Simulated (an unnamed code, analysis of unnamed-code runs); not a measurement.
**Li2MnF5 (C2/c): a line between two Mn sites for an added electron**

Aim: the energy barrier that a trapped electron meets when it moves from one Mn atom to another one nearby in Li2MnF5 (C2/c). The model is a cell of 64 host atoms.

Main program and level: unnamed code; plane-wave PAW DFT, PBEsol+U; relaxation of all atoms of a supercell at fixed charge in a uniform background; PAW set soft_1.

### 1. Set-up

The cell holds 64 atoms: 16 Li, 8 Mn and 40 F. Cell: a = 8.930 Å, b = 9.917 Å, c = 11.166 Å, α = 49.7°, β = 91.9°, γ = 72.5°. It derives from Li2MnF5 (space group C2/c). Nearest the centre at fractional (0.375, 0.375, 0.625): F26 at 1.09 Å, Mn18 at 1.85 Å, Mn24 at 1.85 Å, F38 at 2.11 Å, F33 at 2.11 Å, F57 at 2.31 Å, F62 at 2.31 Å, Li5 at 2.80 Å.

Hubbard terms: Mn d 4.5 eV. They were chosen, not fitted, to curb self-interaction in the shells named, the trial site's among them. The two sites are Mn24 and Mn18. The cell's shortest repeat is 8.9 Å. The host's moments were started ferromagnetic, high spin; both sites carry the same spin direction.

### 2. The cell without the carrier

The neutral cell is relaxed first, from small random displacements, so that bond lengths and moments with the carrier can be set beside those of a relaxed cell without it.

The input, neutral.relax/input.yaml:

```yaml
crystal:
  lattice:
    - [-2.81247804, 4.98286665, 6.85548075]
    - [7.18059468, 0.0, 6.83994485]
    - [9.99307272, 4.98286665, -0.01553589]
  atoms:
    - { symbol: Li, position: [0.298629, 0.941541, 0.1924] }
    - { symbol: Li, position: [0.298629, 0.941541, 0.6924] }
    - { symbol: Li, position: [0.798629, 0.441541, 0.1924] }
    - { symbol: Li, position: [0.798629, 0.441541, 0.6924] }
    - { symbol: Li, position: [0.0576, 0.682571, 0.451371] }
    - { symbol: Li, position: [0.0576, 0.682571, 0.951371] }
    - { symbol: Li, position: [0.5576, 0.182571, 0.451371] }
    - { symbol: Li, position: [0.5576, 0.182571, 0.951371] }
    - { symbol: Li, position: [0.201371, 0.558459, 0.3076] }
    - { symbol: Li, position: [0.201371, 0.558459, 0.8076] }
    - { symbol: Li, position: [0.701371, 0.058459, 0.3076] }
    - { symbol: Li, position: [0.701371, 0.058459, 0.8076] }
    - { symbol: Li, position: [0.4424, 0.817429, 0.048629] }
    - { symbol: Li, position: [0.4424, 0.817429, 0.548629] }
    - { symbol: Li, position: [0.9424, 0.317429, 0.048629] }
    - { symbol: Li, position: [0.9424, 0.317429, 0.548629] }
    - { symbol: Mn, position: [0.25, 0.25, 0.25], spin: 4.0 }
    - { symbol: Mn, position: [0.25, 0.25, 0.75], spin: 4.0 }
    - { symbol: Mn, position: [0.75, 0.75, 0.25], spin: 4.0 }
    - { symbol: Mn, position: [0.75, 0.75, 0.75], spin: 4.0 }
    - { symbol: Mn, position: [0.0, 0.0, 0.0], spin: 4.0 }
    - { symbol: Mn, position: [0.0, 0.0, 0.5], spin: 4.0 }
    - { symbol: Mn, position: [0.5, 0.5, 0.0], spin: 4.0 }
    - { symbol: Mn, position: [0.5, 0.5, 0.5], spin: 4.0 }
    - { symbol: F, position: [0.483916, 0.266084, 0.233916] }
    - { symbol: F, position: [0.483916, 0.266084, 0.733916] }
    - { symbol: F, position: [0.983916, 0.766084, 0.233916] }
    - { symbol: F, position: [0.983916, 0.766084, 0.733916] }
    - { symbol: F, position: [0.016084, 0.233916, 0.266084] }
    - { symbol: F, position: [0.016084, 0.233916, 0.766084] }
    - { symbol: F, position: [0.516084, 0.733916, 0.266084] }
    - { symbol: F, position: [0.516084, 0.733916, 0.766084] }
    - { symbol: F, position: [0.278772, 0.675124, 0.409779] }
    - { symbol: F, position: [0.278772, 0.675124, 0.909779] }
    - { symbol: F, position: [0.778772, 0.175124, 0.409779] }
    - { symbol: F, position: [0.778772, 0.175124, 0.909779] }
    - { symbol: F, position: [0.159779, 0.386326, 0.028772] }
    - { symbol: F, position: [0.159779, 0.386326, 0.528772] }
    - { symbol: F, position: [0.659779, 0.886326, 0.028772] }
    - { symbol: F, position: [0.659779, 0.886326, 0.528772] }
    - { symbol: F, position: [0.221228, 0.824876, 0.090221] }
    - { symbol: F, position: [0.221228, 0.824876, 0.590221] }
    - { symbol: F, position: [0.721228, 0.324876, 0.090221] }
    - { symbol: F, position: [0.721228, 0.324876, 0.590221] }
    - { symbol: F, position: [0.340221, 0.113674, 0.471228] }
    - { symbol: F, position: [0.340221, 0.113674, 0.971228] }
    - { symbol: F, position: [0.840221, 0.613674, 0.471228] }
    - { symbol: F, position: [0.840221, 0.613674, 0.971228] }
    - { symbol: F, position: [0.058856, 0.090024, 0.089522] }
    - { symbol: F, position: [0.058856, 0.090024, 0.589522] }
    - { symbol: F, position: [0.558856, 0.590024, 0.089522] }
    - { symbol: F, position: [0.558856, 0.590024, 0.589522] }
    - { symbol: F, position: [0.339522, 0.011598, 0.308856] }
    - { symbol: F, position: [0.339522, 0.011598, 0.808856] }
    - { symbol: F, position: [0.839522, 0.511598, 0.308856] }
    - { symbol: F, position: [0.839522, 0.511598, 0.808856] }
    - { symbol: F, position: [0.441144, 0.409976, 0.410478] }
    - { symbol: F, position: [0.441144, 0.409976, 0.910478] }
    - { symbol: F, position: [0.941144, 0.909976, 0.410478] }
    - { symbol: F, position: [0.941144, 0.909976, 0.910478] }
    - { symbol: F, position: [0.160478, 0.488402, 0.191144] }
    - { symbol: F, position: [0.160478, 0.488402, 0.691144] }
    - { symbol: F, position: [0.660478, 0.988402, 0.191144] }
    - { symbol: F, position: [0.660478, 0.988402, 0.691144] }
basis:
  ecutwfc: 420
  xc_grid: 2
hamiltonian:
  xc: pbesol
  hubbard:
    sites: [{ species: Mn, l: d, u_eff: 4.5 }]
    projectors: ortho-atomic
  pseudopotentials: { kind: paw, paw: { folder: soft_1 }, xc_functional: pbe }
kpoints:
  mp_grid: { grid: [1, 1, 1] }
magnetization:
  spin_polarized: true
  initial_magnetization: 32
  spin_locking: { lock_magnetization: hard }
scf:
  occupations: { method: fermi_dirac, width: 0.01 }
  max_iter: 120
  lower_state_search: "off"
output:
  forces: true
relax:
  f_tol: 0.02
  max_steps: 70
  random_displacement: { amplitude: 0.04, seed: 8651 }
checkpoint:
  write: "../neutral.relax.run"
  compress: false
  write_wavefunctions: true
  write_every: 100000
```

Launch:

```
> dft run input.yaml --threads 4 --pin off --max-ram 9420MiB --backend cpu --events-out ev --progress --plain --runs-dir out
```

Numbers of over 12 decimals in the logs are rounded to 6 here.

Log:

```text
[... repeated set-up lines and file paths are left out, and long positions are rounded to six places ...]
Engine: dft, aarch64-unknown-linux-gnu
Pseudopotentials: kind: paw
Pseudopotential: Li, paw, valence charge 3, recommended cutoff 420 eV (normal), soft_1/Li.paw
Pseudopotential: Mn, paw, valence charge 15, recommended cutoff 420 eV (normal), soft_1/Mn.paw
Pseudopotential: F, paw, valence charge 7, recommended cutoff 420 eV (normal), soft_1/F.paw
Functional definition: PBEsol
  exchange = pbesol_x
  correlation = pbesol_c
Crystal: 64 atoms, lattice volume = 682.290 Å³
Basis set: ecut = 420 eV, 13355 PW (Γ), exchange–correlation on 120×144×150 points (8 copies of the dense FFT grid, shifted against one another)
Bands: 304, of which v1, the nominal top of the filled ones, is band 224 counted from 1 (223 counted from 0)
Symmetry: 1 space group operations
k-points: 1
Non-local potential: Li, projectors of the file, l = 0: 3, l = 1: 2, l = 2: 1
Non-local potential: Mn, projectors of the file, l = 0: 3, l = 1: 2, l = 2: 3, l = 3: 1
Non-local potential: F, projectors of the file, l = 0: 2, l = 1: 2, l = 2: 1
PAW form: soft (Blöchl's): semilocal exchange-correlation on the pseudo side does not see the compensation charge
PAW frozen core: Mn, regenerated for the run's functional, and the local potential with it (the file was generated under x = pbe(κ = 0.804, μ = 0.219515), c = pbe(β = 0.066725))
PAW frozen core: F, regenerated for the run's functional, and the local potential with it (the file was generated under x = pbe(κ = 0.804, μ = 0.219515), c = pbe(β = 0.066725))
[...]
[... 6 atoms left out ...]
  atom  33  F     -0.00027198     0.00024732     0.00014078
  [... 4 atoms left out ...]
  atom  38  F      0.00032122    -0.00060000     0.00013214
  [... 18 atoms left out ...]
  atom  57  F     -0.00122180    -0.00068001    -0.00064367
  [... 4 atoms left out ...]
  atom  62  F      0.00020839    -0.00089520    -0.00041153
[...]
max |Σ_I F_I| component: 2.00e-5 eV/Å
--- Band table (eV) ---
  k-point 0 ↑: bands = ["-78.1728", "-78.1725", "-78.1724", "-78.1723", [... 296 left out ...] "16.8855", "16.9670", "17.0729", "17.1343"]
  k-point 0 ↓: bands = ["-73.8994", "-73.8992", "-73.8991", "-73.8989", [... 296 left out ...] "17.2552", "17.3349", "17.3714", "17.3719"]
Occupation matrices written to <dir>
--- Relaxed structure (5 steps of the walk, 5 accepted, 0 SCFs on fresh bases) ---
  F+E_penalty+E_count = -66262.40920251 eV   max|allowed force component| = 2.386e-3 eV/Å
  atoms:
    - { symbol: Li, position: [0.298087, 0.941905, 0.191880] }
    - { symbol: Li, position: [0.298114, 0.941573, 0.692005] }
[...]
- { symbol: Li, position: [0.057024, 0.682760, 0.450965] }
[...]
- { symbol: Li, position: [0.557106, 0.182837, 0.950858] }
    - { symbol: Li, position: [0.200995, 0.559280, 0.307022] }
[...]
- { symbol: Mn, position: [0.249543, 0.250415, 0.749446] }
[...]
- { symbol: Mn, position: [0.499487, 0.500531, 0.499493] }
    [... 1 atom left out ...]
    - { symbol: F, position: [0.483333, 0.266617, 0.733257] }
[...]
- { symbol: F, position: [0.277901, 0.675882, 0.408983] }
    [... 4 atoms left out ...]
    - { symbol: F, position: [0.159091, 0.387137, 0.527879] }
    [... 18 atoms left out ...]
    - { symbol: F, position: [0.440788, 0.410194, 0.410119] }
    [... 4 atoms left out ...]
    - { symbol: F, position: [0.160263, 0.488890, 0.690692] }
    [... 2 atoms left out ...]
[key lines of the parts left out:]
SCF converged after 8 iterations
Magnetization: 32.0000 μB (240.0000 up, 208.0000 down)
Free energy (F): -66262.409203 eV
Fermi energy:    3.869999 (↑ 3.869999, ↓ 4.161831) eV
```

Wall time 80 s (4 threads of Arm Neoverse V1, shared host); peak memory 1.5 GiB; 5 min of CPU time.

The largest displacement from an ideal site is 0.004 Å.

(Continued in part 2 of 3.)

[Logs are printed without paths, hosts, clocks, repeated set-up lines and the standing remarks that a program may print on its own settings, such as how far it seeks lower states.]

[Hosts, paths, dates, database ids (printed as entryN), source tags and the programs' standing remarks are cut or masked in the printed files.]
